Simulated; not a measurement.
# λ, α²F and ρ(T) of MnGe (P2_13), part 2 of 4

Wanted: the electron–phonon coupling λ, α²F(ω) and the phonon-limited resistivity of MnGe (P2_13), on meshes from cheap to dear.

DFT PBEsol, scalar-relativistic, plane waves, PAW; PAW set soft_1.

So far. Step 2 (Relaxation): The largest force is now 6.8e-4 eV/Å and the largest stress component 9.8e-5 GPa. Step 3 (Relaxing tightly for phonons): The largest force is now 2.6e-4 eV/Å and the largest stress component 0.0013 GPa, small enough for phonons. The relaxed cell has a = 4.678 Å (conventional setting).

## 4. Resistivity: q 2×2×2, k 4×4×4, scattering 8×8×8

A first run on coarse meshes.

Input file input.yaml:

```yaml
crystal:
  lattice:
    - [4.6783474253, 0.0, 0.0]
    - [0.0, 4.6783474253, 0.0]
    - [0.0, 0.0, 4.6783474253]
  atoms:
    - { symbol: Mn, position: [0.6373458772, 0.1373458772, 0.3626541228], spin: 2.06 }
    - { symbol: Mn, position: [0.1373458772, 0.3626541228, 0.6373458772], spin: 2.06 }
    - { symbol: Mn, position: [0.3626541228, 0.6373458772, 0.1373458772], spin: 2.06 }
    - { symbol: Mn, position: [0.8626541228, 0.8626541228, 0.8626541228], spin: 2.06 }
    - { symbol: Ge, position: [0.3432427285, 0.8432427285, 0.6567572715] }
    - { symbol: Ge, position: [0.8432427285, 0.6567572715, 0.3432427285] }
    - { symbol: Ge, position: [0.6567572715, 0.3432427285, 0.8432427285] }
    - { symbol: Ge, position: [0.1567572715, 0.1567572715, 0.1567572715] }
kpoints:
  mp_grid: { grid: [4, 4, 4] }
hamiltonian:
  xc: pbesol
  pseudopotentials: { kind: paw, paw: { folder: soft_1 }, xc_functional: pbe }
scf:
  occupations: { method: gaussian, width: 0.15 }
output:
  eigenvalues: true
  populations: true
magnetization:
  spin_polarized: true
phonons:
  method: dfpt
  qmesh: [2, 2, 2]
  temperatures: { t_max: 1000, t_step: 50 }
  qpath:
    path:
      - [[0.0, 0.0, 0.0], [0.0, 0.5, 0.0], [0.5, 0.5, 0.0], [0.0, 0.0, 0.0], [0.5, 0.5, 0.5], [0.0, 0.5, 0.0]]
      - [[0.5, 0.5, 0.5], [0.5, 0.5, 0.0], [0.5, 0.0, 0.0]]
    npoints: 10
  electrical_resistivity:
    mesh: [8, 8, 8]
    temperatures: [20.0, 50.0, 80.0, 100.0, 150.0, 200.0, 273.0, 300.0, 400.0, 500.0, 600.0, 800.0]
  electron_occupations: "off"
```

Command:

```sh
$ dft run input.yaml --threads 8 --pin off --max-ram 20480MiB --backend cpu --events-out ev --progress --plain --runs-dir out
```

Numbers of over 12 decimals in the logs are rounded to 6 here.

The program printed:

```text
Warning: phonons: the dynamical matrix that this run interpolates holds no multipole term above the dipole-dipole one, and a site of this crystal is no centre of inversion, so its interpolated transverse optical and acoustic branches and sound speeds can stay off near Gamma, and the density of states and the thermodynamics with them. What a run solves at a wave vector of phonons.qpoints, Gamma apart, where the deck admits one, is free of this, and under fd what a larger phonons.supercell samples
[...]
Crystal: 8 atoms, lattice volume = 102.395 Å³
Basis set: ecut = 420 eV, 2007 PW (Γ), exchange–correlation on 64×64×64 points (8 copies of the dense FFT grid, shifted against one another)
Bands: 75, of which v1, the nominal top of the filled ones, is band 58 counted from 1 (57 counted from 0)
Symmetry: 12 space group operations
[...]
k-points: 11 of 64 (time reversal used)
[...]
Starting moments: Σ|m| = 8.24 μB on 4 of 8 sites
[...]
SCF 1 converged in 14 iterations: F = -32490.492284 eV  dr2 = 2.77e-9
[...]
a single point of the input's cell can leave the moments in the input for a lower state (scf.lower_state_search): this run first made a single point of its cell. This run's own SCFs start from the density of the state that the single point found, with the moments in the input. The single point stayed on the moments in the input.
Stability of the state it starts from, as read at its close in the collinear treatment: not read negative (Ritz values of 1 − χ₀K, real part plus size of imaginary part, from 0.92 to 1.2, by its mixing steps under the symmetry group of the SCF that read it); its run was given moments
[...]
SCF iter   1: F=—  HF=-32490.492286 eV  |F-HF|=—  |Δ(HF+E_count)|=         —  Δρ=6.52e-7 (↑3.90e-7 ↓6.52e-7)  dr2=6.78e-10  dr2_m=3.11e-11  M=7.415 μB ∫|m|=8.665 μB  β_m=0.65  ethr=4.89e-8  ⟨swp⟩=3.8  Hψ=9990  notcnv=0
eigensolver tolerance schedule: the retry pair's looser diagonalisation over-reported the residual by 83707.51 of it (diagonalisation noise at an unbounded share of the residual, at the tolerance the schedule requests for it); recorded, not acted on — ethr = c·dr2/N_el stays at c = 1.0e-1
[...]
SCF iter   2: F=—  HF=-32490.492284 eV  |F-HF|=—  |Δ(HF+E_count)|=   1.78e-6  Δρ=2.47e-7 (↑2.25e-7 ↓2.47e-7)  dr2=1.75e-10  dr2_m=1.19e-11  M=7.415 μB ∫|m|=8.665 μB  β_m=0.50  ethr=1.00e-12  ⟨swp⟩=2.9  Hψ=3584  notcnv=0
[...]
SCF iter   6: F=-32490.492284 eV  HF=-32490.492284 eV  |F-HF|=3.64e-12  |Δ(HF+E_count)|=  3.64e-12  Δρ=4.55e-8 (↑4.22e-8 ↓4.55e-8)  dr2=9.35e-12  dr2_m=5.71e-15  M=7.415 μB ∫|m|=8.665 μB  ethr=1.00e-12  ⟨swp⟩=3.1  Hψ=5143  notcnv=0
SCF 2 converged in 6 iterations: F = -32490.492284 eV  dr2 = 9.35e-12
[...]
SCF iter   4: F=-32490.492284 eV  HF=-32490.492284 eV  |F-HF|=3.64e-12  |Δ(HF+E_count)|=  1.09e-11  Δρ=7.17e-8 (↑7.17e-8 ↓4.35e-8)  dr2=7.31e-12  dr2_m=6.31e-13  M=7.415 μB ∫|m|=8.665 μB  ethr=1.00e-12  ⟨swp⟩=3.0  Hψ=3568  notcnv=0
SCF 3 converged in 4 iterations: F = -32490.492284 eV  dr2 = 7.31e-12
phonons: the bands overlap, so this run is a metal and interpolates without the dipole-dipole term. If the crystal is really an insulator or semiconductor, its LO-TO splitting is missing
NSCF: frozen V_eff on 11 k-points
[...]
DFPT response loops at q = (0, 0, 0) (fractional): preconditioner auto → Kerker (q_TF=auto, 2.786 Å⁻¹) (partly filled bands, converged f_vac=0.000); β = 1.00, the filter's whole step (`scf.mixing.beta` (0.30) is not read by the response loops under this deck's `scf.mixing.preconditioner`; to damp them name `kerker` or `kerker_dos`, under which they read `scf.mixing.beta`, and type it under 1.00, their step now; both keys bind the ground state too); Broyden in place of MSR1
[...]
SCF iter   6: F=-32490.492284 eV  HF=-32490.492284 eV  |F-HF|=7.28e-12  |Δ(HF+E_count)|=  3.64e-12  Δρ=4.58e-8 (↑4.29e-8 ↓4.58e-8)  dr2=9.51e-12  dr2_m=5.21e-15  M=7.415 μB ∫|m|=8.665 μB  ethr=1.00e-12  ⟨swp⟩=1.0  Hψ=3388  notcnv=0
SCF 4 converged in 6 iterations: F = -32490.492284 eV  dr2 = 9.51e-12
[...]
SCF converged after 6 iterations
Magnetization: 7.4148 μB (61.7074 up, 54.2926 down)
Absolute magnetization: 8.6481 μB (∫|ρ↑−ρ↓|, with the PAW one-centre terms)
[...]
Per-site moments (μB) at R_I (Å): [(1.914197, 0.983053), (1.914197, 0.983053), (1.914197, 0.983053), (1.914197, 0.983053), (-0.080855, 0.983053), (-0.080855, 0.983053), (-0.080855, 0.983053), (-0.080855, 0.983053)]
Free energy (F): -32490.492284 eV
[...]
Internal energy: -32490.437147 eV  (E = F + TS)
E sigma→0 (E₀):  -32490.464716 eV
Entropy (-TS):   -0.055137 eV (-6.892 meV/atom)
Fermi energy:    16.892767 eV
[...]
--- Band table (eV; the first three rows and the last of 22) ---
  k-point 0 ↑: bands = [... 54 lower, 14.9216, 16.1654, 16.1654, 16.1654, 16.1826, 16.1826, 16.9098, 16.9098, ... 13 higher]
  k-point 1 ↑: bands = [... 54 lower, 15.1197, 15.7224, 15.9154, 16.0781, 16.2250, 16.4226, 16.6669, 16.7825, ... 13 higher]
  k-point 2 ↑: bands = [... 54 lower, 15.2989, 15.2989, 15.9231, 15.9231, 16.3712, 16.3712, 16.5475, 16.5475, ... 13 higher]
  k-point 10 ↓: bands = [... 54 lower, 17.3816, 17.3816, 17.6118, 17.6118, 17.6118, 17.6118, 18.4611, 18.4611, ... 13 higher]
--- Phonons (Γ-DFPT): 2 representative perturbations + reference (Σ response iterations 10) ---
  ASR residual: 8.982e-5 → 0.000e0 eV/Å²; symmetrization residual: 1.945e-7 eV/Å²
  ASR residual per site (eV/Å²): 8.98e-5 8.98e-5 8.98e-5 8.98e-5 4.85e-6 4.85e-6 4.85e-6 4.85e-6
  Γ frequencies (cm⁻¹): 0.00 0.00 0.00 134.54 134.54 142.74 142.74 142.74 179.30 179.30 179.30 221.21 230.28 230.28 230.28 247.96 249.15 249.15 249.15 251.81 251.81 312.94 312.94 312.94
--- Phonons (arbitrary-q DFPT): 4 irreducible q on the 2×2×2 mesh ---
  q = [0.0000, 0.0000, 0.0000] (star 1, of the zone-centre solve; hermiticity 3.65e-8, symmetrization 2.71e-12): -0.00 0.00 0.00 134.54 134.54 142.74 142.74 142.74 179.30 179.30 179.30 221.21 230.28 230.28 230.28 247.96 249.15 249.15 249.15 251.81 251.81 312.94 312.94 312.94
  q = [0.0000, 0.0000, -0.5000] (star 3, 6 solved perturbations on 36 of 64 k-point pairs; hermiticity 6.07e-8, symmetrization 5.51e-13): 96.33 96.33 107.70 107.70 136.07 136.07 153.72 153.72 168.60 168.60 184.03 184.03 225.80 225.80 229.71 229.71 247.24 247.24 255.99 255.99 293.08 293.08 309.79 309.79
[...]
sum rule: each row above includes the acoustic sum rule's correction from the zone centre's row sums; it moved no ω² by more than (0.67 cm⁻¹)²
  mesh force constants: q→R imaginary residual 1.11e-17; ASR residual 8.982e-5 → 0.000e0 eV/Å²; symmetrization residual 5.329e-15 eV/Å²
  interpolated dispersion: 72 rows × 24 modes
  density of states and harmonic sums: on the 14×14×14 q-mesh, interpolated from the force constants of a 2×2×2 supercell (no non-analytic term)
  largest difference from the sums on the solved wave vectors: F 8.66e-2 eV, S 1.19e-4 and C_V 3.22e-5 eV/K
  zero-point energy: 0.299743 eV/cell   skipped modes (ω ≤ 0): 3   left out of the sums: 4.56e-5 of the cell's modes: C_V's classical limit lies that fraction below 3 k_B per atom; for a crystal, a wire or a layer, F and S can be off by more, and a phonons.interpolated_qmesh denser along its periods is the remedy for the sampling
--- Electrical resistivity: potentials and phonons of a 2×2×2 supercell ---
  scattering by harmonic phonons alone, with no dipole-dipole term; scattering by other electrons, impurities, surfaces and spin disorder is left out, and so is spin–orbit coupling
  the resistivity is that of a variational response, whose dependence on the energy is improved iteratively
  at the Fermi level of each mesh (of a tensor a third of its trace):
           mesh   spin    states/(eV spin)  plasma energy (eV)         λ      λ_tr    ħω_log (meV)
          8×8×8     up              4.0265              1.4348    0.6697    0.6956          19.608
          8×8×8   down              1.8970              2.1355    0.3302    0.3310          21.364
          4×4×4     up              4.2204              1.1761    0.6577    0.6522          19.842
          4×4×4   down              1.6706              1.7865    0.2901    0.2996          21.628
  resistivity on the deck's mesh, µΩ·cm:
     T (K)       trace/3  mesh converged            xx            yy            zz    lowest order   relaxation time
     20.00     3.6596e-2              no     3.6596e-2     3.6596e-2     3.6596e-2       5.9666e-2         5.8200e-2
     50.00      1.8161e0              no      1.8161e0      1.8161e0      1.8161e0        2.4584e0          2.0185e0
     80.00      7.3196e0              no      7.3196e0      7.3196e0      7.3196e0        8.6306e0          7.6854e0
    100.00      1.2376e1              no      1.2376e1      1.2376e1      1.2376e1        1.3845e1          1.2781e1
    150.00      2.6692e1              no      2.6692e1      2.6692e1      2.6692e1        2.8095e1          2.7058e1
    200.00      4.1364e1              no      4.1364e1      4.1364e1      4.1364e1        4.2827e1          4.1648e1
    273.00      6.2546e1              no      6.2546e1      6.2546e1      6.2546e1        6.4753e1          6.2709e1
    300.00      7.0307e1              no      7.0307e1      7.0307e1      7.0307e1        7.2999e1          7.0442e1
    400.00      9.8716e1              no      9.8716e1      9.8716e1      9.8716e1        1.0425e2          9.8644e1
    500.00      1.2639e2              no      1.2639e2      1.2639e2      1.2639e2        1.3660e2          1.2603e2
    600.00      1.5327e2              no      1.5327e2      1.5327e2      1.5327e2        1.6992e2          1.5249e2
    800.00      2.0441e2              no      2.0441e2      2.0441e2      2.0441e2        2.3897e2          2.0231e2
  mean free path at 20 K (of a tensor a third of its trace): 8124 nm by what each carries, 4804 by the Fermi surface alone
[...]
Hall coefficient in a weak field at 50 K (a third of the trace): -9.201e-11 m³/C (as a tensor it moves by 11.1 % between the two finest meshes); by each state's relaxation time: -9.935e-11 m³/C; by a constant relaxation time: (none: it, or that of a finer mesh, parts from a neighbouring mesh's by over half of the finer one's)
[...]
the resistivity times a path that all electrons share, by the Fermi surface of the deck's mesh alone (a third of the trace): 1.758e-15 Ω·m²
  not converged in the mesh (λ; λ_tr; the resistivity at 20 K by 8.63 %; the resistivity at 50 K by 33.76 %; the resistivity at 80 K by 33.15 %; the resistivity at 100 K by 32.40 %; the resistivity at 150 K by 30.54 %; the resistivity at 200 K by 28.55 %; the resistivity at 273 K by 25.88 %; the resistivity at 300 K by 25.02 %; the resistivity at 400 K by 22.84 %; the resistivity at 500 K by 22.05 %; the resistivity  [...]
  vibrations of 8 cells: unjudged by the run; compare a larger repeat
  the changes of the potential over all sites missed a rigid shift's by 0.00 % (the site terms' by 0.09 %)
  between the force constants' wavevectors the phonons are obtained by Fourier interpolation alone: phonons.electron_occupations is off
--- Löwdin populations: 8 sites ---
  site symbol       q [e]    m [muB]
     0     Mn     14.4634     2.0676
     1     Mn     14.4634     2.0676
     2     Mn     14.4634     2.0676
     3     Mn     14.4634     2.0676
     4     Ge     14.3465    -0.2008
     5     Ge     14.3465    -0.2008
     6     Ge     14.3465    -0.2008
     7     Ge     14.3465    -0.2008
  spilling = 0.006554 (of n_electrons = 116.000000)
```

Wall time 7.4 min (8 threads of Arm Neoverse V2, shared host); peak memory 2.5 GiB.

The column dr2 measures how far the density is from self-consistency, as an energy; F and HF (Harris–Foulkes) agree once it is small.

Numbers from this step:

* magnetization: 7.415 μB
* absolute magnetization: 8.648 μB
* site moments: 1.914, 1.914, 1.914, 1.914, -0.08085, -0.08085, -0.08085, -0.08085 μB
* zero point energy: 0.2997 eV/cell
* share of imaginary modes in the plain interpolation between solved wavevectors: 0
* highest frequency, solved or plainly interpolated: 313 cm⁻¹
* Debye temperature (second moment): 393 K
* resistivity at 300 K: 70.31 μΩ cm
* resistivity times mean free path: 17.58, 17.58, 17.58 × 10⁻¹⁶ Ω m² (xx, yy, zz)
* coupling constant λ, spin up: 0.6697
* coupling constant λ, spin down: 0.3302
* log mean phonon energy ħω_log, spin up: 19.61 meV
* log mean phonon energy ħω_log, spin down: 21.36 meV
* density of states at the Fermi level, spin up: 4.027 states/eV a spin and cell
* density of states at the Fermi level, spin down: 1.897 states/eV a spin and cell
* transport coupling constant λ_tr, spin up: 0.6956, 0.6956, 0.6956 (xx, yy, zz)

Some points of the scattering mesh along the symmetry lines, up to three branches each (those of largest λ), at most 39 rows; the frequencies are those of the scattering step, which can differ from the solved and plainly interpolated ones; single rows converge slowly. Mode couplings:

| q1 | q2 | q3 | branch | ħω (meV) | λ_q | half width (meV) |
| --- | --- | --- | --- | --- | --- | --- |
| 0.25 | 0.5 | 0 | 1 | 12.82 | 0.0504 | 0.077 |
| 0.25 | 0.5 | 0 | 2 | 12.82 | 0.0504 | 0.077 |
| 0.25 | 0.5 | 0 | 3 | 14.21 | 0.0466 | 0.0876 |
| 0.375 | 0.5 | 0.375 | 5 | 17.97 | 0.0436 | 0.131 |
| 0.375 | 0.5 | 0.375 | 6 | 17.97 | 0.0436 | 0.131 |
| 0.375 | 0.5 | 0.375 | 7 | 19.13 | 0.0313 | 0.107 |
| 0.5 | 0.5 | 0.25 | 1 | 15.47 | 0.0415 | 0.0925 |
| 0.5 | 0.5 | 0.25 | 2 | 15.47 | 0.0415 | 0.0925 |
| 0.5 | 0.5 | 0.25 | 5 | 18.11 | 0.0325 | 0.0993 |
| 0.5 | 0 | 0 | 1 | 11.94 | 0.0308 | 0.0409 |
| 0.5 | 0 | 0 | 2 | 11.94 | 0.0308 | 0.0409 |
| 0.5 | 0 | 0 | 5 | 16.87 | 0.0268 | 0.0709 |

By its own test the run is not converged in the mesh. λ = 0.561 and 70.3 μΩ cm at 300 K. The run's own test puts 25 % between its two finest meshes on the component of the resistivity at 300 K that moves most, so it is not converged. By the run's own test λ of one spin channel moves by 12 % between its two finest scattering meshes.

(Part 2 of 4 ends here.)

[Logs are printed without paths, hosts, clocks, repeated set-up lines and the standing remarks that a program may print on its own settings, such as how far it seeks lower states.]

[Hosts, paths, dates, database ids (printed as entryN), source tags and the programs' standing remarks are cut or masked in the printed files.]
